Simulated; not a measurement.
# The F-SiC-F chair monolayer between two gates

How does the F-SiC-F chair monolayer take up charge from its gate?

Main program and level: unnamed code; plane-wave DFT, LDA, built-in PAW.

## Step 1: The starting structure

The cell holds 4 atoms: 2 F, 1 C and 1 Si. Its edges and angles: a = 3.086 Å, b = 3.086 Å, c = 38.233 Å, α = 90.0°, β = 90.0°, γ = 120.0°. Vacuum lies along c.

## Step 2: Relaxing the slab

The starting cell is a guess, so the in-plane lattice and the atoms are relaxed first, with the slab cut off from its images along the normal.

The input, input.yaml:

```yaml
crystal:
  lattice:
    - [3.0855, 0.0, 0.0]
    - [-1.54275, 2.6721213834, 0.0]
    - [0.0, 0.0, 38.2333333339]
  atoms:
    - { symbol: F, position: [0.6666666667, 0.3333333333, 0.4524847428] }
    - { symbol: C, position: [0.6666666667, 0.3333333333, 0.4872711421] }
    - { symbol: Si, position: [0.3333333333, 0.6666666667, 0.5035745423] }
    - { symbol: F, position: [0.3333333333, 0.6666666667, 0.5475152572] }
  periodic: [true, true, false]
kpoints:
  mp_grid: { grid: [12, 12, 1] }
hamiltonian:
  xc: lda
scf:
  occupations: { method: fermi_dirac, width: 0.05 }
  convergence: { dr2_threshold: 1.0e-09 }
relax:
  f_tol: 0.004
  max_steps: 90
  cell: {}
output:
  write_potential: true
  write_density: true
  volumetric_format: npy
```

Started as:

```
$ dft run input.yaml --threads 4 --pin off --max-ram 6144MiB --backend cpu --events-out ev --progress --plain --runs-dir out
```

Numbers of over 12 decimals in the logs are rounded to 6 here.

The log of the run:

```text
Warning: relax.cell: scf.convergence.dr2_threshold = 1e-9 eV is looser than the 2.15206747909e-10 eV advised for a relaxation that steers and ends on the stress (1e-10 eV for each atom of the cell: 4, times the square of relax.cell.stress_2d_tol = 0.05 N/m over 13.6 Å (the atoms' height at the walk's start and 5 Å past either face), 3.667e-2 GPa, over a crystal's default 0.05). What an SCF threshold leaves in a stress goes as its square root, and in the free energy as the threshold itself, and one threshold admits the most on a small cell: [figures from the program's tests cut] Set scf.convergence.dr2_threshold to 2.15206747909e-10 eV or tighter. [rest of the remark cut]
Engine: dft, aarch64-unknown-linux-gnu
Pseudopotentials: kind: paw
Pseudopotential: F, paw, valence charge 7, recommended cutoff 420 eV (normal), F.paw
Pseudopotential: C, paw, valence charge 4, recommended cutoff 420 eV (normal), C.paw
Pseudopotential: Si, paw, valence charge 4, recommended cutoff 420 eV (normal), Si.paw
Functional definition: SPW92
  exchange = slater_x
  correlation = pw_c
Crystal: 4 atoms, lattice volume = 315.227 Å³
Basis set: ecut = 420 eV, 6127 PW (Γ)
Bands: 15, of which v1, the nominal top of the filled ones, is band 11 counted from 1 (10 counted from 0)
Symmetry: 6 space group operations
Space group: P3m1 (ITA 156), of the structure as read, at distance tolerance 6.8e-5 Å
k-points: 19 of 144 (time reversal used)
Non-local potential: F, projectors of the file, l = 0: 2, l = 1: 2, l = 2: 1
Non-local potential: C, projectors of the file, l = 0: 2, l = 1: 2, l = 2: 1
Non-local potential: Si, projectors of the file, l = 0: 2, l = 1: 2, l = 2: 2
PAW form: soft (Blöchl's): semilocal exchange-correlation on the pseudo side does not see the compensation charge
PAW frozen core: F, regenerated for the run's functional, and the local potential with it (the file was generated under x = pbe(κ = 0.804, μ = 0.219515), c = pbe(β = 0.066725))
PAW frozen core: C, regenerated for the run's functional, and the local potential with it (the file was generated under x = pbe(κ = 0.804, μ = 0.219515), c = pbe(β = 0.066725))
PAW frozen core: Si, regenerated for the run's functional, and the local potential with it (the file was generated under x = pbe(κ = 0.804, μ = 0.219515), c = pbe(β = 0.066725))
PAW one-centre angular grid: F, 110 points (default); XC on 64 Gauss nodes
PAW one-centre angular grid: C, 110 points (default); XC on 64 Gauss nodes
PAW one-centre angular grid: Si, 110 points (default); XC on 64 Gauss nodes
Initial density: superposition of atomic densities (neutral atoms: chi_scale 0, normalization atom), corrected by the library's trained network
Initial wavefunctions: pseudopotential atomic-orbital guess
Functional: x = slater, c = lda
SCF iter   1: F=—  HF=-2438.557155 eV  |F-HF|=—  |Δ(HF+E_count)|=         —  Δρ=4.98e-3  dr2=1.80e-1  ethr=1.77e-3  ⟨swp⟩=13.8  Hψ=2899  notcnv=0
preconditioner: auto → Resta (q_TF=auto, 1.751 Å⁻¹)  ε∞=1.5  [insulator: Δε(μ)=1.488 eV  Ē_g=13.692 eV  σ=0.050 eV  W_gap=1.00  n_scr=20 (ndim 8)  ℏωp=9.4 eV  f_vac=0.829  D(μ)=0.00/eV (n_scr^D=0)  ε∞_Penn≈1.5  vacuum switching on, ρ_ref=1.4e-2 e/Å³]
SCF iter   2: F=—  HF=-2438.532314 eV  |F-HF|=—  |Δ(HF+E_count)|=   2.48e-2  Δρ=5.28e-3  dr2=9.75e-2  ethr=8.17e-4  ⟨swp⟩=5.1  Hψ=875  notcnv=0
SCF iter   3: F=—  HF=-2438.513239 eV  |F-HF|=—  |Δ(HF+E_count)|=   1.91e-2  Δρ=1.17e-3  dr2=4.08e-3  ethr=4.43e-4  ⟨swp⟩=4.8  Hψ=811  notcnv=0
SCF iter   4: F=—  HF=-2438.512580 eV  |F-HF|=—  |Δ(HF+E_count)|=   6.60e-4  Δρ=3.90e-4  dr2=2.51e-4  ethr=1.85e-5  ⟨swp⟩=3.5  Hψ=677  notcnv=0
SCF iter   5: F=—  HF=-2438.512684 eV  |F-HF|=—  |Δ(HF+E_count)|=   1.05e-4  Δρ=9.19e-5  dr2=1.80e-5  ethr=1.14e-6  ⟨swp⟩=3.2  Hψ=637  notcnv=0
SCF iter   6: F=—  HF=-2438.512687 eV  |F-HF|=—  |Δ(HF+E_count)|=   2.60e-6  Δρ=2.27e-5  dr2=1.33e-6  ethr=8.20e-8  ⟨swp⟩=3.6  Hψ=732  notcnv=0
SCF iter   7: F=—  HF=-2438.512760 eV  |F-HF|=—  |Δ(HF+E_count)|=   7.30e-5  Δρ=1.34e-5  dr2=2.80e-7  ethr=6.06e-9  ⟨swp⟩=2.9  Hψ=568  notcnv=0
SCF iter   8: F=—  HF=-2438.512760 eV  |F-HF|=—  |Δ(HF+E_count)|=   4.28e-8  Δρ=3.46e-6  dr2=2.27e-8  ethr=1.27e-9  ⟨swp⟩=2.7  Hψ=578  notcnv=0
SCF iter   9: F=-2438.512760 eV  HF=-2438.512760 eV  |F-HF|=1.73e-9  |Δ(HF+E_count)|=   2.97e-8  Δρ=5.52e-7  dr2=5.54e-10  ethr=4.55e-12  ⟨swp⟩=10.4  Hψ=2628  notcnv=0
SCF 1 converged in 9 iterations: F = -2438.512760 eV  dr2 = 5.54e-10
  greatest PAW one-centre occupation: 0.928 electrons in one spin orbital (limit 2), on the F atom at site 3 (counted from 0), in its partial waves of l = 0
relax step   1: F+E_penalty+E_count = -2438.51276015 eV  Δ(F+E_penalty+E_count) = +0.000e0 eV  max|allowed force component| = 2.966e0 eV/Å  Δτ_max = 0.0000 Å  P = +1.210 N/m  Ω = 315.227 Å³  fix = [c, alpha, beta]  reactions: c +0.000 N/m  (9 SCF iters, accepted)
Crystal: 4 atoms, lattice volume = 318.560 Å³
Basis set: ecut = 420 eV, 6199 PW (Γ)
Initial density: handed on by an earlier stage of this run
Initial wavefunctions: those handed on with the density
iter 1 solved again at ethr=1.28e-4 eV; its pass at ethr=3.10e-3 eV (dr2=2.82e-2 eV) is discarded
SCF iter   1: F=—  HF=-2438.701774 eV  |F-HF|=—  |Δ(HF+E_count)|=         —  Δρ=3.54e-3  dr2=2.85e-2  ethr=1.28e-4  ⟨swp⟩=2.5  Hψ=2584  notcnv=0
preconditioner: auto → Resta (q_TF=auto, 1.748 Å⁻¹)  ε∞=1.5  [insulator: Δε(μ)=1.564 eV  Ē_g=12.224 eV  σ=0.050 eV  W_gap=1.00  n_scr=20 (ndim 8)  ℏωp=8.8 eV  f_vac=0.833  D(μ)=0.00/eV (n_scr^D=0)  ε∞_Penn≈1.5  vacuum switching on, ρ_ref=1.1e-2 e/Å³]
SCF iter   2: F=—  HF=-2438.691465 eV  |F-HF|=—  |Δ(HF+E_count)|=   1.03e-2  Δρ=1.51e-3  dr2=3.02e-3  ethr=1.28e-4  ⟨swp⟩=3.4  Hψ=640  notcnv=0
SCF iter   3: F=—  HF=-2438.690761 eV  |F-HF|=—  |Δ(HF+E_count)|=   7.03e-4  Δρ=5.85e-4  dr2=7.57e-4  ethr=1.37e-5  ⟨swp⟩=2.9  Hψ=591  notcnv=0
SCF iter   4: F=—  HF=-2438.690615 eV  |F-HF|=—  |Δ(HF+E_count)|=   1.46e-4  Δρ=2.64e-4  dr2=1.44e-4  ethr=3.44e-6  ⟨swp⟩=2.7  Hψ=551  notcnv=0
SCF iter   5: F=—  HF=-2438.690595 eV  |F-HF|=—  |Δ(HF+E_count)|=   1.99e-5  Δρ=8.18e-5  dr2=1.25e-5  ethr=6.57e-7  ⟨swp⟩=2.8  Hψ=563  notcnv=0
SCF iter   6: F=—  HF=-2438.690594 eV  |F-HF|=—  |Δ(HF+E_count)|=   1.37e-6  Δρ=2.63e-5  dr2=1.08e-6  ethr=5.67e-8  ⟨swp⟩=3.1  Hψ=584  notcnv=0
SCF iter   7: F=—  HF=-2438.690668 eV  |F-HF|=—  |Δ(HF+E_count)|=   7.38e-5  Δρ=6.95e-6  dr2=5.94e-8  ethr=4.91e-9  ⟨swp⟩=3.1  Hψ=587  notcnv=0
SCF iter   8: F=—  HF=-2438.690668 eV  |F-HF|=—  |Δ(HF+E_count)|=   2.15e-8  Δρ=1.92e-6  dr2=5.68e-9  ethr=2.70e-10  ⟨swp⟩=2.8  Hψ=545  notcnv=0
[...]
relax step   4: F+E_penalty+E_count = -2438.76861702 eV  Δ(F+E_penalty+E_count) = -1.022e-2 eV  max|allowed force component| = 1.047e-1 eV/Å  Δτ_max = 0.0183 Å  P = -0.237 N/m  Ω = 321.102 Å³  energy of the carried Pulay correction = -5.602e-3 eV  fix = [c, alpha, beta]  reactions: c -0.000 N/m  (8 SCF iters, accepted)
[...]
relax step   5: F+E_penalty+E_count = -2438.76921743 eV  Δ(F+E_penalty+E_count) = -6.004e-4 eV  max|allowed force component| = 3.971e-2 eV/Å  Δτ_max = 0.0010 Å  P = -0.123 N/m  Ω = 320.715 Å³  energy of the carried Pulay correction = -5.236e-3 eV  fix = [c, alpha, beta]  reactions: c -0.000 N/m  (7 SCF iters, accepted)
[...]
relax step   6: F+E_penalty+E_count = -2438.76964317 eV  Δ(F+E_penalty+E_count) = -4.257e-4 eV  max|allowed force component| = 1.266e-3 eV/Å  Δτ_max = 0.0010 Å  P = -0.002 N/m  Ω = 320.335 Å³  energy of the carried Pulay correction = -4.876e-3 eV  fix = [c, alpha, beta]  reactions: c -0.000 N/m  (6 SCF iters, accepted)
[...]
relax step   7: F+E_penalty+E_count = -2438.77495026 eV  Δ(F+E_penalty+E_count) = -5.307e-3 eV  max|allowed force component| = 1.001e-3 eV/Å  Δτ_max = 0.0000 Å  P = +0.120 N/m  Ω = 320.335 Å³  fix = [c, alpha, beta]  reactions: c +0.000 N/m  stress off target by 1.20e-1 N/m on what of the cell is left free  SCF on the basis re-selected at this cell (its energy is not comparable with the rows above)  (6 SCF iters)
[...]
relax step   8: F+E_penalty+E_count = -2438.77445793 eV  Δ(F+E_penalty+E_count) = +4.923e-4 eV  max|allowed force component| = 1.947e-2 eV/Å  Δτ_max = 0.0007 Å  P = -0.011 N/m  Ω = 320.904 Å³  energy of the carried Pulay correction = -5.333e-4 eV  fix = [c, alpha, beta]  reactions: c -0.000 N/m  (7 SCF iters, accepted)
[...]
relax step   9: F+E_penalty+E_count = -2438.77453454 eV  Δ(F+E_penalty+E_count) = -7.661e-5 eV  max|allowed force component| = 7.065e-5 eV/Å  Δτ_max = 0.0004 Å  P = -0.002 N/m  Ω = 320.829 Å³  energy of the carried Pulay correction = -4.632e-4 eV  fix = [c, alpha, beta]  reactions: c -0.000 N/m  (6 SCF iters, accepted)
iter 1 solved again at ethr=3.20e-7 eV; its pass at ethr=3.10e-3 eV (dr2=7.04e-5 eV) is discarded
SCF iter   1: F=—  HF=-2438.774905 eV  |F-HF|=—  |Δ(HF+E_count)|=         —  Δρ=1.58e-5  dr2=5.63e-8  ethr=3.20e-7  ⟨swp⟩=5.6  Hψ=4273  notcnv=0
eigensolver tolerance schedule: the retry pair's looser diagonalisation over-reported the residual by 1250.73 of it (diagonalisation noise at 0.15 of the residual, at the tolerance the schedule requests for it); recorded, not acted on — ethr = c·dr2/N_el stays at c = 1.0e-1
preconditioner: auto → Resta (q_TF=auto, 1.745 Å⁻¹)  ε∞=1.5  [insulator: Δε(μ)=1.680 eV  Ē_g=12.340 eV  σ=0.050 eV  W_gap=1.00  n_scr=20 (ndim 8)  ℏωp=8.8 eV  f_vac=0.834  D(μ)=0.00/eV (n_scr^D=0)  ε∞_Penn≈1.5  vacuum switching on, ρ_ref=1.1e-2 e/Å³]
SCF iter   2: F=—  HF=-2438.775008 eV  |F-HF|=—  |Δ(HF+E_count)|=   1.03e-4  Δρ=7.55e-6  dr2=2.09e-8  ethr=2.56e-10  ⟨swp⟩=4.3  Hψ=817  notcnv=0
SCF iter   3: F=—  HF=-2438.775050 eV  |F-HF|=—  |Δ(HF+E_count)|=   4.15e-5  Δρ=3.66e-6  dr2=3.91e-9  ethr=9.49e-11  ⟨swp⟩=2.9  Hψ=579  notcnv=0
iter 4 met the thresholds in force, and the SCF goes on: an eigenvalue changes by 1.49 meV, over its tolerance of 1.04 meV (output.eigenvalues, Limitations)
SCF iter   4: F=-2438.775075 eV  HF=-2438.775074 eV  |F-HF|=6.17e-7  |Δ(HF+E_count)|=   2.43e-5  Δρ=3.03e-7  dr2=9.33e-11  ethr=4.55e-12  ⟨swp⟩=16.9  Hψ=3007  notcnv=0
SCF iter   5: F=-2438.775075 eV  HF=-2438.775075 eV  |F-HF|=7.41e-8  |Δ(HF+E_count)|=   5.43e-7  Δρ=1.06e-7  dr2=1.83e-11  ethr=1.00e-12  ⟨swp⟩=8.6  Hψ=2075  notcnv=0
SCF 10 converged in 5 iterations: F = -2438.775075 eV  dr2 = 1.83e-11
relax step  10: F+E_penalty+E_count = -2438.77507459 eV  Δ(F+E_penalty+E_count) = -5.400e-4 eV  max|allowed force component| = 1.361e-4 eV/Å  Δτ_max = 0.0000 Å  P = +0.005 N/m  Ω = 320.829 Å³  fix = [c, alpha, beta]  reactions: c +0.000 N/m  stress off target by 4.89e-3 N/m on what of the cell is left free  SCF on the basis re-selected at this cell (its energy is not comparable with the rows above)  (5 SCF iters)
basis re-selected at this cell: Δ(F+E_penalty+E_count) = -5.400e-4 eV, ΔP = +0.007 N/m vs the last step (what re-selecting the basis moved, of the pressure what is left beyond the Pulay correction that the steps carried, after the strain that the cell walked since its last selection, with what the two solves' SCF thresholds leave and, on support functions, any second-order correction that the steps lacked; it is no m [...]
WARN: The output density's exchange-correlation potential varies sharply where the density is thin. Do not read a vacuum level from v_tot or v_xc, or from such a field of the output density. On a cell that repeats whose density bears no net charge and no dipole along the vacuum's axis use v_es (v_loc + v_h of the components); under efield.dipole_correction with no amplitude use v_es + v_field, which holds any externa [...]
SCF converged after 5 iterations
an eigenvalue changed by more than its tolerance at an iteration that met the thresholds in force, so the SCF went on 1 time: the last check found none over its tolerance
Free energy (F): -2438.775075 eV
Harris-Foulkes:  -2438.775075 eV  (|F-HF|=7.41e-8)
Internal energy: -2438.775075 eV  (E = F + TS)
E sigma→0 (E₀):  -2438.775075 eV
Fermi energy:    -6.741093 eV
--- Per-component energies (eV) ---
  E_band       = -365.061721
  E_kinetic    = 544.389132
  E_local      = -42378.551653  (includes V_loc(G=0)·N_el)
  E_nonlocal   = 205.501226
  E_hartree    = 20857.911323
  E_xc         = -258.229390
  E_vxc        = -308.037681  (∫ρ·V_xc dr)
  E_paw        = -952.731961  (= ΣΔE_a)
  E_vpaw       = -144.189633  (= ΣTr[D̂ρ^β])
  E_aug_tail   = 0.004048  (compensation charges beyond the density's cutoff)
  E_ewald      = 19542.558534
  E_core_change = 0.373667  (= ΣΔE_core)
  E_smearing   = -0.000000  (= −TS)
  E_closure    = 0.000000  (closes the sum)
  Σ components = -2438.775075   (vs F -2438.775075, Δ=0.00e0)
--- Forces (eV/Å), atoms counted from 1 ---
  atom   1  F     -0.00000000    -0.00000000    -0.00075567
  atom   2  C      0.00000000     0.00000000    -0.00087205
  atom   3  Si     0.00000000    -0.00000000    -0.00069531
  atom   4  F      0.00000000    -0.00000000    -0.00062087
  max |Σ_I F_I| component: 2.94e-3 eV/Å
--- 2D stress c σ (N/m, compression-positive) ---
        0.004886       0.000000      -0.000000
        0.000000       0.004886       0.000000
       -0.000000       0.000000       0.000000
  P = ½ c Tr σ = 0.0049 N/m
--- Band table (eV; the first three rows and the last of 19) ---
  k-point 0: bands = [... 7 lower, -11.8872, -11.8872, -7.6061, -7.6061, -5.9265, -1.7612, -0.3437, -0.1705]
  k-point 1: bands = [... 7 lower, -11.9341, -11.9000, -8.0112, -7.7074, -5.6511, -1.5568, -0.4447, -0.1652]
  k-point 2: bands = [... 7 lower, -12.0545, -11.9381, -8.8459, -7.9515, -5.1030, -1.4895, -0.4873, 0.3215]
  k-point 18: bands = [... 7 lower, -12.7790, -12.0505, -10.6050, -10.2270, -1.2193, -0.6737, -0.0848, 1.6871]
  the weakly bound empty levels are not read free of the cell's end (no_gap_told)
--- Relaxed structure (8 steps of the walk, 8 accepted, 2 SCFs on fresh bases) ---
  F+E_penalty+E_count = -2438.77507459 eV   max|allowed force component| = 1.361e-4 eV/Å   (the final SCF, on the basis selected at the relaxed cell)
  cell:  # Å, volume = 320.8294 Å³
    - [3.112796, 0.0, 0]
    - [-1.556398, 2.695760, 0]
    - [0, 0, 38.2333333339]
  atoms:
    - { symbol: F, position: [0.666667, 0.333333, 0.452247] }
    - { symbol: C, position: [0.666667, 0.333333, 0.489088] }
    - { symbol: Si, position: [0.333333, 0.666667, 0.504059] }
    - { symbol: F, position: [0.333333, 0.666667, 0.545452] }
```

Elapsed: 21 s, on 4 threads of Arm Neoverse V2, shared host; peak memory 0.54 GiB; 80 s of CPU time.

The steps of the relaxation:

```
step  energy less that of the first step (eV)  largest force component (eV/Å)  volume (Å³)
   1                                   0.0000                          2.9661       315.23
   2                                  -0.1779                          1.7873       318.56
   3                                  -0.2456                          0.7385       322.10
   4                                  -0.2559                          0.1047       321.10
   5                                  -0.2565                          0.0397       320.72
   6                                  -0.2569                          0.0013       320.33
  7*                                  -0.2622                          0.0010       320.33
   8                                  -0.2617                          0.0195       320.90
   9                                  -0.2618                          0.0001       320.83
 10*                                  -0.2623                          0.0001       320.83
```

Relaxation steps marked * repeat the geometry before them on a plane-wave basis chosen anew for their cell, so energy and pressure can jump there.

Forces are held to the 6 operations that the run works with; a distortion that breaks them can't arise in this run.

```csv
cell as run,before,after,change
a (Å),3.086,3.113,+0.9 %
b (Å),3.086,3.113,+0.9 %
```

The atoms that moved most (Å, along periodic axes as changes of fractional coordinates times the final cell, across vacuum about the mean position):

```
atom     dx     dy      dz  length
  F4  0.000  0.000  -0.079   0.079
  C2  0.000  0.000   0.069   0.069
 Si3  0.000  0.000   0.019   0.019
  F1  0.000  0.000  -0.009   0.009
```

The relaxed structure:

```xyz
4
Lattice="3.1128 0.0000 0.0000 -1.5564 2.6958 0.0000 0.0000 0.0000 38.2333" Properties=species:S:1:pos:R:3
F     1.5564    0.8986   17.2909
C     1.5564    0.8986   18.6995
Si    0.0000    1.7972   19.2719
F     0.0000    1.7972   20.8545
```

The lattice constant a goes from 3.086 to 3.113 Å.

(Part 1 of 4 ends here.)

[Logs are printed without paths, hosts, clocks, repeated set-up lines and the standing remarks that a program may print on its own settings, such as how far it seeks lower states.]

[Hosts, paths, dates, database ids (printed as entryN), source tags and the programs' standing remarks are cut or masked in the printed files.]

[Maps of the electrostatic potential energy from the program leave out the sawtooth potential of an applied field or a dipole correction, so their vacuum need not be flat; planar profiles and work functions include it.]
